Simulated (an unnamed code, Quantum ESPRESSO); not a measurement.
# Mode couplings of MnSe (Fm-3m) in a second program, part 2 of 4

Each step names its level of theory.

So far. Step 2 (Relaxing cell and atoms): The largest force is now zero by symmetry and the largest stress component 0.044 GPa. Step 3 (Second program, ground state): With these potentials, mesh and smearing the cell is at 1.7 GPa, so it is not at its own rest, or the cutoff leaves a Pulay stress. The relaxed cell has a = 5.223 Å (conventional setting).

### Step 4. Phonons and couplings with ph.x: cold smearing of 0.2 eV

Level of this step: DFT PBEsol, scalar-relativistic, plane waves, GBRV ultrasoft pseudopotentials (Quantum ESPRESSO).

ph.x gives each mode's frequency and linewidth; λ of a mode follows from Gaussian double-delta sums over the k mesh, here at four widths.

File ph.in:

```
phonons and couplings
&INPUTPH
  prefix          = 'x'
  outdir          = './tmp'
  tr2_ph          = 1.0d-15
  fildyn          = 'x.dyn'
  fildvscf        = 'dvscf'
  ldisp           = .true.
  nq1             = 2
  nq2             = 2
  nq3             = 2
  electron_phonon = 'simple'
  el_ph_ngauss    = 0
  el_ph_sigma     = 0.00734986
  el_ph_nsigma    = 4
  alpha_mix(1)    = 0.5
  amass(1)        = 54.938
  amass(2)        = 78.971
/
```

Started as:

```bash
$ OMP_NUM_THREADS=1 mpirun -n 4 ph.x -nk 4 -in ph.in > ph.x.log
```

Output:

```text
[banner, memory and clock lines left out]
Program PHONON v.7.5

     ./tmp/x.save/

     IMPORTANT: XC functional enforced from input :
     Exchange-correlation= PBESOL
                           (   1   4  10   8   0   0   0)
     Any further DFT definition will be discarded
     Please, verify this is what you really want

     G-vector sticks info

     Check: negative core charge=   -0.000019

     negative rho (up, down):  0.000E+00 1.454E-04
     Reading collected, re-writing distributed wavefunctions in ./tmp/

     Dynamical matrices for ( 2, 2, 2)  uniform grid of q-points
     (   3 q-points):
       N         xq(1)         xq(2)         xq(3)
       1   0.000000000   0.000000000   0.000000000
       2  -0.353553391  -0.353553391   0.353553391
       3  -0.707106781   0.000000000   0.000000000

     Number and degeneracy of irreps per q-point
       N         xq(1)         xq(2)         xq(3)   N irreps
       1   0.000000000   0.000000000   0.000000000       2
        3   3
       2  -0.353553391  -0.353553391   0.353553391       4
        1   2   1   2
       3  -0.707106781   0.000000000   0.000000000       4
        1   1   2   2

     Saving dvscf to file. Distribute only q points, not irreducible representations.

     Calculation of q =    0.0000000   0.0000000   0.0000000

     phonons and couplings

     bravais-lattice index     =            0
     lattice parameter (alat)  =       6.9789  a.u.
     unit-cell volume          =     240.3523 (a.u.)^3
     number of atoms/cell      =            2
     number of atomic types    =            2
     kinetic-energy cut-off    =      52.0000  Ry
     charge density cut-off    =     416.0000  Ry
     convergence threshold     =      1.0E-15
     beta                      =       0.5000
     number of iterations used =            4
     Exchange-correlation= PBESOL
                           (   1   4  10   8   0   0   0)

     celldm(1)=    6.97891  celldm(2)=    0.00000  celldm(3)=    0.00000
     celldm(4)=    0.00000  celldm(5)=    0.00000  celldm(6)=    0.00000

     crystal axes: (cart. coord. in units of alat)
               a(1) = (  0.0000  0.7071  0.7071 )
               a(2) = (  0.7071  0.0000  0.7071 )
               a(3) = (  0.7071  0.7071  0.0000 )

     reciprocal axes: (cart. coord. in units 2 pi/alat)
               b(1) = ( -0.7071  0.7071  0.7071 )
               b(2) = (  0.7071 -0.7071  0.7071 )
               b(3) = (  0.7071  0.7071 -0.7071 )

     Atoms inside the unit cell:

     Cartesian axes

     site n.  atom      mass           positions (alat units)
        1  Mn     54.9380   tau(    1) = (    0.00000    0.00000    0.00000  )
        2  Se     78.9710   tau(    2) = (    0.70711    0.70711    0.70711  )

     Computing dynamical matrix for
                    q = (   0.0000000   0.0000000   0.0000000 )

     49 Sym.Ops. (with q -> -q+G )

     G cutoff =  513.2266  (  34333 G-vectors)     FFT grid: ( 45, 45, 45)
     G cutoff =  256.6133  (  12051 G-vectors)  smooth grid: ( 36, 36, 36)

     number of k points=    58  Marzari-Vanderbilt smearing, width (Ry)=  0.0147

     PseudoPot. # 1 for Mn read from file:
     ./pseudo/Mn.upf
     Pseudo is Ultrasoft + core correction, Zval = 15.0
     Using radial grid of  859 points,  6 beta functions with:
                l(1) =   0
                l(2) =   0
                l(3) =   1
                l(4) =   1
                l(5) =   2
                l(6) =   2
     Q(r) pseudized with  8 coefficients,  rinner =    0.950   0.950   0.950
                                                       0.950   0.950

     PseudoPot. # 2 for Se read from file:
     ./pseudo/Se.upf
     Pseudo is Ultrasoft + core correction, Zval =  6.0
     Using radial grid of  877 points,  6 beta functions with:
                l(1) =   0
                l(2) =   0
                l(3) =   1
                l(4) =   1
                l(5) =   2
                l(6) =   2
     Q(r) pseudized with  8 coefficients,  rinner =    1.300   1.300   1.300
                                                       1.300   1.300

     Mode symmetry, O_h (m-3m)  point group:

     Atomic displacements:
     There are    2 irreducible representations

     Representation     1      3 modes -  To be done

     Representation     2      3 modes -  To be done

     Alpha used in Ewald sum =   2.8000

     negative rho (up, down):  0.000E+00 1.454E-04

     Representation #   1 modes #   1   2   3

     Self-consistent Calculation

     Pert. #  1: Fermi energy shift (Ry) =     2.7573E-25    -6.2693E-38
     Pert. #  2: Fermi energy shift (Ry) =     1.3786E-25    -7.8366E-38
     Pert. #  3: Fermi energy shift (Ry) =     5.5145E-25     7.8366E-38

      thresh= 1.000E-02 alpha_mix =  0.500 |ddv_scf|^2 =  3.106E-08

     Pert. #  1: Fermi energy shift (Ry) =    -3.0158E-26    -3.0612E-41
     Pert. #  2: Fermi energy shift (Ry) =    -6.2469E-26     1.0714E-40
     Pert. #  3: Fermi energy shift (Ry) =     3.0158E-26     7.6530E-41

      thresh= 1.762E-05 alpha_mix =  0.500 |ddv_scf|^2 =  3.698E-09

     Pert. #  1: Fermi energy shift (Ry) =     4.3082E-26     1.9132E-42
     Pert. #  2: Fermi energy shift (Ry) =     2.8542E-26    -1.1479E-41
     Pert. #  3: Fermi energy shift (Ry) =    -2.0464E-26    -7.6530E-42

      thresh= 6.081E-06 alpha_mix =  0.500 |ddv_scf|^2 =  3.265E-10

     Pert. #  1: Fermi energy shift (Ry) =     6.6778E-26     4.7831E-42
     Pert. #  2: Fermi energy shift (Ry) =     1.4002E-26    -2.3915E-42
     Pert. #  3: Fermi energy shift (Ry) =     0.0000E+00     2.3915E-42

      thresh= 1.807E-06 alpha_mix =  0.500 |ddv_scf|^2 =  8.062E-13

     Pert. #  1: Fermi energy shift (Ry) =    -5.3853E-26    -1.9132E-42
     Pert. #  2: Fermi energy shift (Ry) =    -1.9387E-26    -1.9132E-42
     Pert. #  3: Fermi energy shift (Ry) =     1.1848E-26     6.6963E-42

      thresh= 8.979E-08 alpha_mix =  0.500 |ddv_scf|^2 =  2.679E-14

     Pert. #  1: Fermi energy shift (Ry) =    -1.5079E-26     0.0000E+00
[...]
thresh= 1.637E-08 alpha_mix =  0.500 |ddv_scf|^2 =  1.434E-15

[...]
thresh= 3.787E-09 alpha_mix =  0.500 |ddv_scf|^2 =  8.468E-17

     End of self-consistent calculation

     Convergence has been achieved

     Representation #   2 modes #   4   5   6

     Self-consistent Calculation

[...]
thresh= 1.000E-02 alpha_mix =  0.500 |ddv_scf|^2 =  1.948E-06

[...]
thresh= 1.396E-04 alpha_mix =  0.500 |ddv_scf|^2 =  5.116E-08

[...]
thresh= 2.262E-05 alpha_mix =  0.500 |ddv_scf|^2 =  1.072E-09

[...]
1.300   1.300

     atomic species   valence    mass     pseudopotential
     Mn               15.00    54.93800     Mn( 1.00)
     Se                6.00    78.97100     Se( 1.00)

     Starting magnetic structure
     atomic species   magnetization
     Mn              0.285
     Se              0.000

     48 Sym. Ops., with inversion, found

   Cartesian axes

     site n.     atom                  positions (alat units)
         1        Mn     tau(   1) = (   0.0000000   0.0000000   0.0000000  )
         2        Se     tau(   2) = (   0.7071068   0.7071068   0.7071068  )

     number of k points=   118  Marzari-Vanderbilt smearing, width (Ry)=  0.0147

     Number of k-points >= 100: set verbosity='high' to print them.

     Dense  grid:    34333 G-vectors     FFT dimensions: (  45,  45,  45)

     Smooth grid:    12051 G-vectors     FFT dimensions: (  36,  36,  36)

     Check: negative core charge=   -0.000019

     The potential is recalculated from file :
     ./tmp/_ph0/x.q_3/x.save/charge-density

     negative rho (up, down):  0.000E+00 1.454E-04
     Starting wfcs are   17 atomic +    3 random wfcs

     Band Structure Calculation
     Davidson diagonalization with overlap

     ethr =  4.76E-11,  avg # of iterations = 21.4

     End of band structure calculation

     Number of k-points >= 100: set verbosity='high' to print the bands.

     the Fermi energy is    11.3449 ev

     Writing config to output data dir ./tmp/_ph0/x.q_3/x.save/ :
     XML data file

     phonons and couplings

     bravais-lattice index     =            0
     lattice parameter (alat)  =       6.9789  a.u.
     unit-cell volume          =     240.3523 (a.u.)^3
     number of atoms/cell      =            2
     number of atomic types    =            2
     kinetic-energy cut-off    =      52.0000  Ry
     charge density cut-off    =     416.0000  Ry
     convergence threshold     =      1.0E-15
     beta                      =       0.5000
     number of iterations used =            4
     Exchange-correlation= PBESOL
                           (   1   4  10   8   0   0   0)

     celldm(1)=    6.97891  celldm(2)=    0.00000  celldm(3)=    0.00000
     celldm(4)=    0.00000  celldm(5)=    0.00000  celldm(6)=    0.00000

     crystal axes: (cart. coord. in units of alat)
               a(1) = (  0.0000  0.7071  0.7071 )
               a(2) = (  0.7071  0.0000  0.7071 )
               a(3) = (  0.7071  0.7071  0.0000 )

     reciprocal axes: (cart. coord. in units 2 pi/alat)
               b(1) = ( -0.7071  0.7071  0.7071 )
               b(2) = (  0.7071 -0.7071  0.7071 )
               b(3) = (  0.7071  0.7071 -0.7071 )

     Atoms inside the unit cell:

     Cartesian axes

     site n.  atom      mass           positions (alat units)
        1  Mn     54.9380   tau(    1) = (    0.00000    0.00000    0.00000  )
        2  Se     78.9710   tau(    2) = (    0.70711    0.70711    0.70711  )

     Computing dynamical matrix for
                    q = (  -0.7071068   0.0000000   0.0000000 )

     17 Sym.Ops. (with q -> -q+G )

     G cutoff =  513.2266  (  34333 G-vectors)     FFT grid: ( 45, 45, 45)
     G cutoff =  256.6133  (  12051 G-vectors)  smooth grid: ( 36, 36, 36)

     number of k points=   236  Marzari-Vanderbilt smearing, width (Ry)=  0.0147

     PseudoPot. # 1 for Mn read from file:
     ./pseudo/Mn.upf
     Pseudo is Ultrasoft + core correction, Zval = 15.0
     Using radial grid of  859 points,  6 beta functions with:
[...]
l(5) =   2
                l(6) =   2
     Q(r) pseudized with  8 coefficients,  rinner =    0.950   0.950   0.950
                                                       0.950   0.950

     PseudoPot. # 2 for Se read from file:
     ./pseudo/Se.upf
     Pseudo is Ultrasoft + core correction, Zval =  6.0
     Using radial grid of  877 points,  6 beta functions with:
                l(1) =   0
                l(2) =   0
                l(3) =   1
                l(4) =   1
                l(5) =   2
                l(6) =   2
     Q(r) pseudized with  8 coefficients,  rinner =    1.300   1.300   1.300
                                                       1.300   1.300

     Mode symmetry, D_4h(4/mmm) point group:

     Atomic displacements:
     There are    4 irreducible representations

     Representation     1      1 modes -  To be done

     Representation     2      1 modes -  To be done

     Representation     3      2 modes -  To be done

     Representation     4      2 modes -  To be done

     Alpha used in Ewald sum =   2.8000

     negative rho (up, down):  0.000E+00 1.454E-04

     Representation #   1 mode #   1

     Self-consistent Calculation

[...]
End of self-consistent calculation

     Convergence has been achieved

     Representation #   2 mode #   2

     Self-consistent Calculation

[...]
End of self-consistent calculation

     Convergence has been achieved

     Representation #   3 modes #   3   4

     Self-consistent Calculation

[...]
End of self-consistent calculation

     Convergence has been achieved

     Representation #   4 modes #   5   6

     Self-consistent Calculation

      thresh= 1.000E-02 alpha_mix =  0.500 |ddv_scf|^2 =  7.145E-06

      thresh= 2.673E-04 alpha_mix =  0.500 |ddv_scf|^2 =  1.385E-07

      thresh= 3.722E-05 alpha_mix =  0.500 |ddv_scf|^2 =  8.606E-09

      thresh= 9.277E-06 alpha_mix =  0.500 |ddv_scf|^2 =  2.371E-10

      thresh= 1.540E-06 alpha_mix =  0.500 |ddv_scf|^2 =  1.562E-12

      thresh= 1.250E-07 alpha_mix =  0.500 |ddv_scf|^2 =  9.780E-14

      thresh= 3.127E-08 alpha_mix =  0.500 |ddv_scf|^2 =  5.339E-15

      thresh= 7.307E-09 alpha_mix =  0.500 |ddv_scf|^2 =  3.360E-16

     End of self-consistent calculation

     Convergence has been achieved

     Number of q in the star =    3
     List of q in the star:
          1  -0.707106781   0.000000000   0.000000000
          2   0.000000000   0.000000000  -0.707106781
          3   0.000000000  -0.707106781   0.000000000

     Diagonalizing the dynamical matrix

     q = (   -0.707106781   0.000000000   0.000000000 )

 **************************************************************************
     freq (    1) =       1.685473 [THz] =      56.221338 [cm-1]
     freq (    2) =       1.685473 [THz] =      56.221338 [cm-1]
     freq (    3) =       1.829498 [THz] =      61.025496 [cm-1]
     freq (    4) =       5.953014 [THz] =     198.571174 [cm-1]
     freq (    5) =       5.953014 [THz] =     198.571174 [cm-1]
     freq (    6) =       6.286505 [THz] =     209.695237 [cm-1]
 **************************************************************************

     Mode symmetry, D_4h(4/mmm) point group:

     freq (   1-   2) =         56.2  [cm-1]   --> E_u  X_5' M_5'
     freq (   3-   3) =         61.0  [cm-1]   --> A_2u X_4' M_4'
     freq (   4-   5) =        198.6  [cm-1]   --> E_u  X_5' M_5'
     freq (   6-   6) =        209.7  [cm-1]   --> A_2u X_4' M_4'

     Gaussian Broadening:   0.007 Ry, ngauss=   0
     DOS =  9.527867 states/spin/Ry/Unit Cell at Ef= 11.324831 eV
     double delta at Ef =245.603553
[...]
Gaussian Broadening:   0.015 Ry, ngauss=   0
     DOS =  9.402758 states/spin/Ry/Unit Cell at Ef= 11.340133 eV
     double delta at Ef =244.369703
[...]
Gaussian Broadening:   0.022 Ry, ngauss=   0
     DOS =  8.807578 states/spin/Ry/Unit Cell at Ef= 11.342258 eV
     double delta at Ef =209.187341
[...]
lambda(    5)=  0.0346   gamma=   10.32 GHz
     lambda(    6)=  0.0255   gamma=    8.47 GHz

     Gaussian Broadening:   0.029 Ry, ngauss=   0
     DOS =  8.499152 states/spin/Ry/Unit Cell at Ef= 11.334192 eV
     double delta at Ef =188.807102
     lambda(    1)=  0.2386   gamma=    5.50 GHz
     lambda(    2)=  0.2386   gamma=    5.50 GHz
     lambda(    3)=  0.6276   gamma=   17.05 GHz
     lambda(    4)=  0.0378   gamma=   10.87 GHz
     lambda(    5)=  0.0378   gamma=   10.87 GHz
     lambda(    6)=  0.0226   gamma=    7.26 GHz
```

This step gave:

```
highest frequency, solved or plainly interpolated : 209.7 cm⁻¹
omega log against width                           : 9.496, 9.463, 9.651, 10.04 meV, at widths 0.1 to 0.4 eV
```

As ph.x prints them, no sum rule imposed; at the zone centre the sum is no linewidth. Double-delta sums:

| q1 | q2 | q3 | star | mode | omega (meV) | lambda_q, sigma 0.1 eV | lambda_q, sigma 0.2 eV | lambda_q, sigma 0.3 eV | lambda_q, sigma 0.4 eV | half width at sigma 0.2 (meV) |
| --- | --- | --- | --- | --- | --- | --- | --- | --- | --- | --- |
| 0 | 0 | 0 | 1 | 1 | 1.078 | 0 | 0 | 0 | 0 | 4.14e-5 |
| 0 | 0 | 0 | 1 | 2 | 1.078 | 0 | 0 | 0 | 0 | 4.14e-5 |
| 0 | 0 | 0 | 1 | 3 | 1.078 | 0 | 0 | 0 | 0 | 4.14e-5 |
| 0 | 0 | 0 | 1 | 4 | 24.1 | 2.00e-4 | 0.0038 | 0.0065 | 0.0126 | 0.004756 |
| 0 | 0 | 0 | 1 | 5 | 24.1 | 2.00e-4 | 0.0038 | 0.0065 | 0.0126 | 0.004756 |
| 0 | 0 | 0 | 1 | 6 | 24.1 | 2.00e-4 | 0.0038 | 0.0065 | 0.0126 | 0.004756 |
| 0 | 0 | 0.5 | 4 | 1 | 14.08 | 0.3891 | 0.1526 | 0.0988 | 0.0864 | 0.06563 |
| 0 | 0 | 0.5 | 4 | 2 | 14.08 | 0.3891 | 0.1526 | 0.0988 | 0.0864 | 0.06563 |
| 0 | 0 | 0.5 | 4 | 3 | 18.18 | 0.0545 | 0.035 | 0.0311 | 0.0322 | 0.02514 |
| 0 | 0 | 0.5 | 4 | 4 | 18.18 | 0.0545 | 0.035 | 0.0311 | 0.0322 | 0.02514 |
| 0 | 0 | 0.5 | 4 | 5 | 21.15 | 0.0237 | 0.0226 | 0.0192 | 0.0194 | 0.02196 |
| 0 | 0 | 0.5 | 4 | 6 | 23.6 | 0.0918 | 0.1111 | 0.1009 | 0.0999 | 0.1344 |
| 0 | 0.5 | 0.5 | 3 | 1 | 6.971 | 0.1733 | 0.2728 | 0.2548 | 0.2386 | 0.02878 |
| 0 | 0.5 | 0.5 | 3 | 2 | 6.971 | 0.1733 | 0.2728 | 0.2548 | 0.2386 | 0.02878 |
| 0 | 0.5 | 0.5 | 3 | 3 | 7.566 | 2.742 | 1.388 | 0.8899 | 0.6276 | 0.1725 |
| 0 | 0.5 | 0.5 | 3 | 4 | 24.62 | 0.0216 | 0.0324 | 0.0346 | 0.0378 | 0.0426 |
| 0 | 0.5 | 0.5 | 3 | 5 | 24.62 | 0.0216 | 0.0324 | 0.0346 | 0.0378 | 0.0426 |
| 0 | 0.5 | 0.5 | 3 | 6 | 26 | 0.0491 | 0.0327 | 0.0255 | 0.0226 | 0.04793 |

Mean over the q mesh without its centre; few wavevectors enter, so none of the widths can be taken as converged. Table of coupling constant λ, lambda by Gaussian width:

| Gaussian width (eV) | coupling constant λ, lambda |
| --- | --- |
| 0.100 | 1.94 |
| 0.200 | 1.16 |
| 0.300 | 0.858 |
| 0.400 | 0.719 |

λ runs from 1.94 at 0.1 eV to 0.719 at 0.4 eV.

(Continued in part 3 of 4.)

[Logs are printed without paths, hosts, clocks, repeated set-up lines and the standing remarks that a program may print on its own settings, such as how far it seeks lower states.]

[Hosts, paths, dates, database ids (printed as entryN), source tags and the programs' standing remarks are cut or masked in the printed files.]
